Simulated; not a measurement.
# HgSe (model cell, started as layered BN type): following an unstable mode

Aim: this structure of HgSe (model cell, started as layered BN type) is to be tested for unstable modes, and one is followed downhill.

Program: an electronic-structure code. Level of theory: DFT PBE, scalar-relativistic, plane waves, PAW; PAW set soft_1. Results are calculated unless marked as measured.

The structure was built from a prototype and need not be the compound's stable phase.

### 1. The starting structure

Symmetry: P6_3/mmc, No. 194, hexagonal system. Conventional cell: a = 4.584 Å, b = 4.584 Å, c = 6.682 Å, α = 90.00°, β = 90.00°, γ = 120.00°. Nearest to Hg lie 3 Se at 2.65 Å. Se has 3 Hg at 2.65 Å nearest. Farther neighbours and most contacts between anions are not listed.

### 2. Response at finite wavevector

The cell comes from relaxations at this level that are not shown. Stability and thermal properties need the whole zone. Linear response on a 3×3×2 q mesh gives force constants as far as a supercell of that size would.

input.yaml reads:

```yaml
crystal:
  lattice:
    - [4.5841897123, 0.0, 0.0]
    - [-2.2920948562, 3.9700247466, 0.0]
    - [0.0, 0.0, 6.681726602]
  atoms:
    - { symbol: Hg, position: [0.3333333333, 0.6666666667, 0.25] }
    - { symbol: Hg, position: [0.6666666667, 0.3333333333, 0.75] }
    - { symbol: Se, position: [0.6666666667, 0.3333333333, 0.25] }
    - { symbol: Se, position: [0.3333333333, 0.6666666667, 0.75] }
kpoints:
  mp_grid: { grid: [12, 12, 6] }
hamiltonian:
  xc: pbe
  pseudopotentials: { kind: paw, paw: { folder: soft_1 } }
scf:
  occupations: { method: methfessel_paxton, width: 0.2 }
output:
  eigenvalues: true
phonons:
  method: dfpt
  qmesh: [3, 3, 2]
  temperatures: { t_max: 1000, t_step: 50 }
  qpath:
    path:
      - [[0.0, 0.0, 0.0], [0.5, 0.0, 0.0], [0.33333333, 0.33333333, 0.0], [0.0, 0.0, 0.0], [0.0, 0.0, 0.5], [0.5, 0.0, 0.5], [0.33333333, 0.33333333, 0.5], [0.0, 0.0, 0.5]]
      - [[0.5, 0.0, 0.5], [0.5, 0.0, 0.0]]
      - [[0.33333333, 0.33333333, 0.5], [0.33333333, 0.33333333, 0.0]]
    npoints: 10
```

Command:

```
> dft run input.yaml --threads 4 --pin off --max-ram 10240MiB --backend cpu --events-out ev --progress --plain --runs-dir out
```

Numbers of over 12 decimals in the logs are rounded to 6 here.

The log of the run:

```text
Warning: phonons: the dynamical matrix that this run interpolates holds no multipole term above the dipole-dipole one, and a site of this crystal is no centre of inversion, so its interpolated transverse optical and acoustic branches and sound speeds can stay off near Gamma, and the density of states and the thermodynamics with them. What a run solves at a wave vector of phonons.qpoints, Gamma apart, where the deck admits one, is free of this, and under fd what a larger phonons.supercell samples
Engine: dft, aarch64-unknown-linux-gnu
Pseudopotentials: kind: paw
Pseudopotential: Hg, paw, valence charge 20, recommended cutoff 420 eV (normal), soft_1/Hg.paw
Pseudopotential: Se, paw, valence charge 16, recommended cutoff 420 eV (normal), soft_1/Se.paw
Functional definition: PBE
  parameter kappa = 0.804
  parameter beta = 0.066725
  exchange = pbe_x(kappa = kappa, mu = beta*pi^2/3)
  correlation = pbe_c(beta = beta)
Crystal: 4 atoms, lattice volume = 121.603 Å³
Basis set: ecut = 420 eV, 2393 PW (Γ), exchange–correlation on 64×64×96 points (8 copies of the dense FFT grid, shifted against one another)
Bands: 44, of which v1, the nominal top of the filled ones, is band 36 counted from 1 (35 counted from 0)
Symmetry: 24 space group operations
k-points: 76 of 864
Non-local potential: Hg, projectors of the file, l = 0: 3, l = 1: 2, l = 2: 2, l = 3: 1
Non-local potential: Se, projectors of the file, l = 0: 2, l = 1: 2, l = 2: 3, l = 3: 1
PAW form: soft (Blöchl's): semilocal exchange-correlation on the pseudo side does not see the compensation charge
PAW one-centre angular grid: Hg, 590 points (default); XC on 64 Gauss nodes
PAW one-centre angular grid: Se, 590 points (default); XC on 64 Gauss nodes
Initial density: superposition of atomic densities (chi_scale 0.1, normalization cell, long waves kept (reshape's long-wave potential 0.00 eV rms))
Initial wavefunctions: pseudopotential atomic-orbital guess
Functional: x = pbe(κ = 0.804, μ = 0.219515), c = pbe(β = 0.066725)
SCF iter   1: F=—  HF=-38570.013914 eV  |F-HF|=—  |Δ(HF+E_count)|=         —  Δρ=3.03e-2  dr2=8.58e-1  ethr=3.10e-3  ⟨swp⟩=6.9  Hψ=12380  notcnv=0
preconditioner: auto → LDOS  [metal: Δε(μ)=0.054 eV  Ē_g=11.038 eV  σ=0.200 eV  W_gap=0.23  n_scr=34 (ndim 8)  ℏωp=20.2 eV  f_vac=0.180  D(μ)=1.29/eV (n_scr^D=2)  β→1.0]
SCF iter   2: F=—  HF=-38569.841613 eV  |F-HF|=—  |Δ(HF+E_count)|=   1.72e-1  S|Δr|=    0.00e0  Δρ=1.67e-2  dr2=3.74e-1  ethr=1.19e-3  ⟨swp⟩=2.6  Hψ=7026  notcnv=0  defer=201
SCF iter   3: F=—  HF=-38569.712877 eV  |F-HF|=—  |Δ(HF+E_count)|=   1.29e-1  S|Δr|=    0.00e0  Δρ=2.27e-3  dr2=4.09e-3  ethr=5.19e-4  ⟨swp⟩=3.0  Hψ=7095  notcnv=0  defer=198
SCF iter   4: F=—  HF=-38569.712013 eV  |F-HF|=—  |Δ(HF+E_count)|=   8.64e-4  S|Δr|=    0.00e0  Δρ=4.04e-4  dr2=1.44e-4  ethr=5.68e-6  ⟨swp⟩=2.0  Hψ=5885  notcnv=0  defer=198
SCF iter   5: F=—  HF=-38569.712003 eV  |F-HF|=—  |Δ(HF+E_count)|=   9.89e-6  S|Δr|=    0.00e0  Δρ=8.50e-5  dr2=4.59e-6  ethr=2.00e-7  ⟨swp⟩=2.0  Hψ=5277  notcnv=0  defer=198
SCF iter   6: F=—  HF=-38569.712011 eV  |F-HF|=—  |Δ(HF+E_count)|=   7.48e-6  S|Δr|=    0.00e0  Δρ=3.24e-5  dr2=9.04e-7  ethr=6.37e-9  ⟨swp⟩=2.0  Hψ=5483  notcnv=0  defer=198
SCF iter   7: F=—  HF=-38569.712011 eV  |F-HF|=—  |Δ(HF+E_count)|=   1.08e-7  S|Δr|=    0.00e0  Δρ=7.89e-6  dr2=5.19e-8  ethr=1.26e-9  ⟨swp⟩=2.0  Hψ=5751  notcnv=0  defer=198
SCF iter   8: F=—  HF=-38569.712011 eV  |F-HF|=—  |Δ(HF+E_count)|=   9.17e-8  S|Δr|=    0.00e0  Δρ=1.25e-6  dr2=1.14e-9  ethr=7.21e-11  ⟨swp⟩=2.0  Hψ=5346  notcnv=0  defer=198
SCF iter   9: F=-38569.712011 eV  HF=-38569.712011 eV  |F-HF|=3.64e-11  |Δ(HF+E_count)|=   2.84e-9  S|Δr|=    0.00e0  Δρ=1.06e-7  dr2=6.20e-12  ethr=1.00e-12  ⟨swp⟩=10.6  Hψ=21457  notcnv=0
SCF 1 converged in 9 iterations: F = -38569.712011 eV  dr2 = 6.20e-12
  greatest PAW one-centre occupation: 1.000 electrons in one spin orbital (limit 2), on the Hg atom at site 1 (counted from 0), in its partial waves of l = 0
Initial density: read from a saved state, or passed on in memory by an earlier SCF of this step, an earlier step, the calling program or the single point that the run made first
iter 1 solved again at ethr=2.02e-7 eV; its pass at ethr=3.10e-3 eV (dr2=1.45e-4 eV) is discarded
SCF iter   1: F=—  HF=-38569.712009 eV  |F-HF|=—  |Δ(HF+E_count)|=         —  Δρ=2.94e-7  dr2=6.28e-11  ethr=2.02e-7  ⟨swp⟩=3.0  Hψ=21800  notcnv=0
eigensolver tolerance schedule: the retry pair's looser diagonalisation over-reported the residual by 2313290.88 of it (diagonalisation noise at an unbounded share of the residual, at the tolerance the schedule requests for it); recorded, not acted on — ethr = c·dr2/N_el stays at c = 1.0e-1
preconditioner: auto → LDOS  [metal: Δε(μ)=0.037 eV  Ē_g=10.861 eV  σ=0.200 eV  W_gap=0.15  n_scr=34 (ndim 8)  ℏωp=20.2 eV  f_vac=0.189  D(μ)=1.43/eV (n_scr^D=2)  β→1.0]
SCF iter   2: F=—  HF=-38569.712011 eV  |F-HF|=—  |Δ(HF+E_count)|=   2.37e-6  S|Δr|=    0.00e0  Δρ=3.19e-7  dr2=8.23e-11  ethr=1.00e-12  ⟨swp⟩=3.8  Hψ=9458  notcnv=0
SCF iter   3: F=—  HF=-38569.712011 eV  |F-HF|=—  |Δ(HF+E_count)|=  1.46e-11  S|Δr|=    0.00e0  Δρ=1.50e-7  dr2=1.60e-11  ethr=1.00e-12  ⟨swp⟩=1.0  Hψ=3344  notcnv=0
SCF iter   4: F=-38569.712011 eV  HF=-38569.712011 eV  |F-HF|=0.00e0  |Δ(HF+E_count)|=  7.28e-12  S|Δr|=    0.00e0  Δρ=7.55e-8  dr2=4.51e-12  ethr=1.00e-12  ⟨swp⟩=4.7  Hψ=8641  notcnv=0
SCF 2 converged in 4 iterations: F = -38569.712011 eV  dr2 = 4.51e-12
phonons: the bands overlap, so this run is a metal and interpolates without the dipole-dipole term. If the crystal is really an insulator or semiconductor, its LO-TO splitting is missing
NSCF: frozen V_eff on 76 k-points
NSCF: frozen V_eff on 172 k-points
DFPT response loops at q = (0, 0, 0) (fractional): preconditioner auto → none (partly filled bands, converged f_vac=0.189); β = 0.50; Broyden in place of MSR1
NSCF: frozen V_eff on 344 k-points
DFPT response loops at q = (0, 0, -0.5) (fractional): mixed as the last ones told, above
NSCF: frozen V_eff on 624 k-points
DFPT response loops at q = (0, 0.333333, 0) (fractional): mixed as the last ones told, above
NSCF: frozen V_eff on 624 k-points
DFPT response loops at q = (0, 0.333333, -0.5) (fractional): mixed as the last ones told, above
NSCF: frozen V_eff on 624 k-points
DFPT response loops at q = (0.333333, 0.333333, 0) (fractional): mixed as the last ones told, above
NSCF: frozen V_eff on 624 k-points
DFPT response loops at q = (0.333333, 0.333333, -0.5) (fractional): mixed as the last ones told, above
SCF converged after 9 iterations
Stability not checked: this state was not tested for a lower state beside it, because cold or Methfessel-Paxton smearing, or corrected tetrahedra, fill the levels in a way that the test cannot read (fill_not_monotonic; see scf.lower_state_search)
Free energy (F): -38569.712011 eV
Harris-Foulkes:  -38569.712011 eV  (|F-HF|=3.64e-11)
Internal energy: -38569.722117 eV  (E = F + TS)
E sigma→0 (E₀):  -38569.714537 eV
Entropy (-TS):   0.010106 eV (2.526 meV/atom)
Fermi energy:    7.222458 eV
Step filling:    the computed levels leave a gap of 0.0381 eV = 0.2 smearing widths at the electron count; against every level under it full and every level over it empty, smearing changes F+E_penalty+E_count by +6.522 meV and its σ→0 estimate by +3.996 meV
--- Per-component energies (eV) ---
  E_band       = -1823.174648
  E_kinetic    = 1368.517399
  E_local      = -12315.756043  (includes V_loc(G=0)·N_el)
  E_nonlocal   = -541.902206
  E_hartree    = 5815.005427
  E_xc         = -588.560699
  E_vxc        = -676.739276  (∫ρ·V_xc dr)
  E_paw        = -24174.849671  (= ΣΔE_a)
  E_vpaw       = -1287.305613  (= ΣTr[D̂ρ^β])
  E_aug_tail   = 0.000202  (compensation charges beyond the density's cutoff)
  E_ewald      = -8132.176526
  E_smearing   = 0.010106  (= −TS)
  E_closure    = 0.000000  (closes the sum)
  Σ components = -38569.712011   (vs F -38569.712011, Δ=0.00e0)
--- Band table (eV; the first three rows and the last of 76) ---
  k-point 0: bands = [... 32 lower, 6.3482, 6.6476, 6.6476, 7.0619, 7.2352, 7.2352, 12.7072, 12.7072, ... 4 higher]
  k-point 1: bands = [... 32 lower, 6.4793, 6.6887, 6.6887, 7.1986, 7.1986, 7.5252, 12.7123, 12.7123, ... 4 higher]
  k-point 2: bands = [... 32 lower, 6.8001, 6.8001, 7.0461, 7.0958, 7.0958, 7.9626, 12.7695, 12.7695, ... 4 higher]
  k-point 75: bands = [... 32 lower, 4.5659, 4.5659, 7.1605, 7.1605, 11.0698, 11.0698, 11.1962, 11.1962, ... 4 higher]
--- Phonons (Γ-DFPT): 4 representative perturbations + reference (Σ response iterations 12) ---
  ASR residual: 5.632e-5 → 0.000e0 eV/Å²; symmetrization residual: 2.139e-5 eV/Å²
  ASR residual per site (eV/Å²): 5.63e-5 5.63e-5 5.06e-5 5.06e-5
  Γ frequencies (cm⁻¹): -86.29 -25.10 0.00 0.00 0.00 29.52 29.52 41.56 135.89 135.89 137.67 137.67
--- Phonons (arbitrary-q DFPT): 6 irreducible q on the 3×3×2 mesh ---
  q = [0.0000, 0.0000, 0.0000] (star 1, of the zone-centre solve; hermiticity 1.06e-5, symmetrization 4.30e-10): -86.29 -25.10 -0.00 -0.00 0.00 29.52 29.52 41.56 135.89 135.89 137.67 137.67
  q = [0.0000, 0.0000, -0.5000] (star 1, 4 solved perturbations in 496 linear systems a pass and spin channel, the states on 172 of 864 k-point pairs; hermiticity 1.42e-5, symmetrization 4.53e-9): -2.84 -2.84 21.66 21.66 21.66 21.66 37.88 37.88 136.69 136.69 136.69 136.69
  q = [0.0000, 0.3333, 0.0000] (star 6, 6 solved perturbations on 312 of 864 k-point pairs; hermiticity 4.16e-6, symmetrization 3.26e-10): -73.78 -19.67 11.97 25.22 29.61 30.13 76.22 79.97 161.22 167.68 170.23 172.64
  q = [0.0000, 0.3333, -0.5000] (star 6, 6 solved perturbations on 312 of 864 k-point pairs; hermiticity 5.96e-6, symmetrization 3.21e-10): -40.80 -40.80 17.23 17.23 23.82 23.82 81.10 81.10 166.14 166.14 169.90 169.90
  q = [0.3333, 0.3333, 0.0000] (star 2, 4 solved perturbations in 872 linear systems a pass and spin channel, the states on 312 of 864 k-point pairs; hermiticity 1.55e-6, symmetrization 7.44e-7): -51.64 -51.64 9.85 28.65 32.74 32.74 92.91 92.91 160.99 160.99 182.68 194.30
  q = [0.3333, 0.3333, -0.5000] (star 2, 4 solved perturbations in 872 linear systems a pass and spin channel, the states on 312 of 864 k-point pairs; hermiticity 4.10e-6, symmetrization 1.12e-6): -51.93 -51.93 17.94 17.94 22.26 22.26 94.50 94.50 160.49 160.49 189.30 189.30
  sum rule: each row above includes the acoustic sum rule's correction from the zone centre's row sums; it moved no ω² by more than (0.42 cm⁻¹)²
  mesh force constants: q→R imaginary residual 0.00e0; ASR residual 5.632e-5 → 0.000e0 eV/Å²; symmetrization residual 1.155e-14 eV/Å²
  interpolated dispersion: 93 rows × 12 modes
  density of states and harmonic sums: on the 18×18×10 q-mesh, interpolated from the force constants of a 3×3×2 supercell (no non-analytic term)
  largest difference from the sums on the solved wave vectors: F 1.08e-1 eV, S 1.34e-4 and C_V 2.64e-5 eV/K
  zero-point energy: 0.056388 eV/cell   skipped modes (ω ≤ 0): 418, of them read as no rigid motion or as one in doubt: 415 (1.862e0 modes/cell left out, lowest -86.29 cm⁻¹)   left out of the sums: 1.55e-1 of the cell's modes: C_V's classical limit lies that fraction below 3 k_B per atom; for a crystal, a wire or a layer, F and S can be off by more, and a phonons.interpolated_qmesh denser along its periods is the remedy for the sampling
```

Wall time 12 min (4 threads of Arm Neoverse V2, shared host); peak memory 3.4 GiB.

Reading the cycles: dr2 is the Hartree energy of the density residual (eV), the measure of convergence; HF is the Harris–Foulkes estimate of the energy, which meets the free energy F at convergence.

Numbers from this step:

```
volume per atom                                         : 30.40 Å³
gap on the k-mesh                                       : 0 eV
sum-rule residual before enforcement                    : 5.63e-5 eV/Å²
lowest frequency on the path                            : -86.29 cm⁻¹
point group                                             : 6/mmm
highest frequency on the path or at a solved wavevector : 194.3 cm⁻¹
highest optical mode at the zone centre (no LO-TO term) : 137.7 cm⁻¹
lowest optical zone-centre mode                         : -86.29 cm⁻¹
lowest mode on the q mesh (acoustic modes at Γ apart)   : -86.29 cm⁻¹
```

Frequencies (cm⁻¹) solved at each irreducible wavevector; negative means imaginary. Frequencies by wavevector, by row:

```
q in reciprocal lattice units  star  mode 1  mode 2  mode 3  mode 4  mode 10  mode 11  mode 12
                        0 0 0     1   -86.3   -25.1       0       0    135.9    137.7    137.7
                     0 0 -0.5     1    -2.8    -2.8    21.7    21.7    136.7    136.7    136.7
                   0 0.3333 0     6   -73.8   -19.7      12    25.2    167.7    170.2    172.6
                0 0.3333 -0.5     6   -40.8   -40.8    17.2    17.2    166.1    169.9    169.9
              0.3333 0.3333 0     2   -51.6   -51.6     9.8    28.6      161    182.7    194.3
           0.3333 0.3333 -0.5     2   -51.9   -51.9    17.9    17.9    160.5    189.3    189.3
```

Interpolated from a 3×3×2 q mesh. Phonon branches along the path, in cm⁻¹:

```
    point  branch 1  branch 2  branch 3  branch 4  branch 9  branch 10  branch 11  branch 12
        Γ       -86       -25         0         0       136        136        138        138
  halfway       -79       -10        11        20       154        160        161        164
        M       -65       -37        11        30       167        173        178        179
  halfway       -61       -41        10        29       163        167        179        190
        K       -52       -52        10        29       161        161        183        194
  halfway       -77       -13        13        23       160        160        164        172
        Γ       -86       -25         0         0       136        136        138        138
  halfway       -66        12        12        12       136        136        137        137
        A        -3        -3        22        22       137        137        137        137
  halfway       -32       -32        20        20       158        158        162        162
        L       -48       -48        14        14       173        173        175        175
  halfway       -50       -50        16        16       164        164        185        185
        H       -52       -52        18        18       160        160        189        189
  halfway       -37       -37        16        16       160        160        168        168
        A        -3        -3        22        22       137        137        137        137
jump to L       -48       -48        14        14       173        173        175        175
  halfway       -59       -37        15        21       169        174        176        178
        M       -65       -37        11        30       167        173        178        179
jump to H       -52       -52        18        18       160        160        189        189
  halfway       -51       -51        15        24       161        161        185        193
        K       -52       -52        10        29       161        161        183        194
```

Symmetry leaves 6 wavevectors to solve. The lowest mode among them, the acoustic zeros apart, lies at Γ and is imaginary, 86.3i cm⁻¹, so the energy falls along it.

### 3. The mode frozen in, largest atomic shift 0 Å

The mode followed lies at Γ with frequency 86.3i cm⁻¹, the softest among the wavevectors solved. At small amplitude the distorted cell has space group no. 186 by a symmetry search on the positions. The undistorted cell that holds it gives the zero of energy on the same k mesh.

input.yaml, the sections that differ from step 2:

```yaml
output:
  forces: true
  stress: true
  eigenvalues: true
# crystal, kpoints, hamiltonian, scf: as in step 2
# phonons: removed
```

The log of the run:

```text
[...]
Crystal: 4 atoms, lattice volume = 121.603 Å³
Basis set: ecut = 420 eV, 2393 PW (Γ), exchange–correlation on 64×64×90 points (8 copies of the dense FFT grid, shifted against one another)
Bands: 44, of which v1, the nominal top of the filled ones, is band 36 counted from 1 (35 counted from 0)
Symmetry: 24 space group operations
[...]
k-points: 76 of 864
[...]
k-point 0: bands = [... 32 lower, 6.3482, 6.6477, 6.6477, 7.0620, 7.2353, 7.2353, 12.7072, 12.7072, ... 4 higher]
  k-point 1: bands = [... 32 lower, 6.4793, 6.6887, 6.6887, 7.1987, 7.1987, 7.5252, 12.7123, 12.7123, ... 4 higher]
  k-point 2: bands = [... 32 lower, 6.8002, 6.8002, 7.0461, 7.0958, 7.0958, 7.9626, 12.7695, 12.7695, ... 4 higher]
  k-point 75: bands = [... 32 lower, 4.5659, 4.5659, 7.1606, 7.1606, 11.0698, 11.0699, 11.1962, 11.1962, ... 4 higher]
[key lines of the parts left out:]
SCF converged after 7 iterations
Free energy (F): -38569.712011 eV
Fermi energy:    7.222524 eV
P = ⅓ Tr σ = 0.0006 GPa (0.006 kbar)
```

Elapsed: 4.6 s, on 4 threads; peak memory 0.6 GiB.

Numbers from this step:

```yaml
pressure: 6.12e-4 GPa
energy_from_the_undistorted_cell: 0 meV/atom
```

The run ends at a pressure of 0.00 GPa.

### 4. The mode frozen in, largest atomic shift 0.45 Å

The atoms are moved along the unstable eigenvector, the largest shift by 0.45 Å, with the cell fixed.

input.yaml, the sections that differ from step 3:

```yaml
crystal:
  lattice:
    - [4.5841897123, 0.0, 0.0]
    - [-2.2920948562, 3.9700247466, 0.0]
    - [0.0, 0.0, 6.681726602]
  atoms:
    - { symbol: Hg, position: [0.3333333333, 0.6666666667, 0.2765141581] }
    - { symbol: Hg, position: [0.6666666667, 0.3333333333, 0.7765141581] }
    - { symbol: Se, position: [0.6666666667, 0.3333333333, 0.1826521382] }
    - { symbol: Se, position: [0.3333333333, 0.6666666667, 0.6826521382] }
# kpoints, hamiltonian, scf, output: as in step 3
```

The log of the run:

```text
[...]
Crystal: 4 atoms, lattice volume = 121.603 Å³
Basis set: ecut = 420 eV, 2393 PW (Γ), exchange–correlation on 64×64×90 points (8 copies of the dense FFT grid, shifted against one another)
Bands: 44, of which v1, the nominal top of the filled ones, is band 36 counted from 1 (35 counted from 0)
Symmetry: 12 space group operations
[...]
k-points: 76 of 864 (time reversal used)
[...]
k-point 0: bands = [... 32 lower, 6.4277, 6.4277, 7.3275, 7.3275, 7.3748, 7.4056, 12.6514, 12.6514, ... 4 higher]
  k-point 1: bands = [... 32 lower, 6.4855, 6.4855, 7.2651, 7.2651, 7.5298, 7.8388, 12.6763, 12.6763, ... 4 higher]
  k-point 2: bands = [... 32 lower, 6.6454, 6.6454, 7.0958, 7.0958, 7.8865, 8.3709, 12.7670, 12.7827, ... 4 higher]
  k-point 75: bands = [... 32 lower, 4.9447, 4.9447, 6.6641, 6.6641, 10.4211, 10.4211, 12.2849, 12.2849, ... 4 higher]
[key lines of the parts left out:]
SCF converged after 7 iterations
Free energy (F): -38570.012459 eV
Fermi energy:    7.378943 eV
P = ⅓ Tr σ = 0.1240 GPa (1.240 kbar)
```

Elapsed: 7.3 s, on 4 threads; peak memory 0.57 GiB; 29 s of CPU time.

Numbers from this step:

| Property | Result |
| --- | --- |
| pressure | 0.1240 GPa |
| energy from the undistorted cell | -74.66 meV/atom |

The energy, extrapolated to zero smearing, is -74.66 meV/atom against the undistorted cell.

The run ends at a pressure of 0.12 GPa, with forces up to 0.042 eV/Å.

(Continued in part 2 of 2.)

[Logs are printed without paths, hosts, clocks, repeated set-up lines and the standing remarks that a program may print on its own settings, such as how far it seeks lower states.]

[Hosts, paths, dates, database ids (printed as entryN), source tags and the programs' standing remarks are cut or masked in the printed files.]
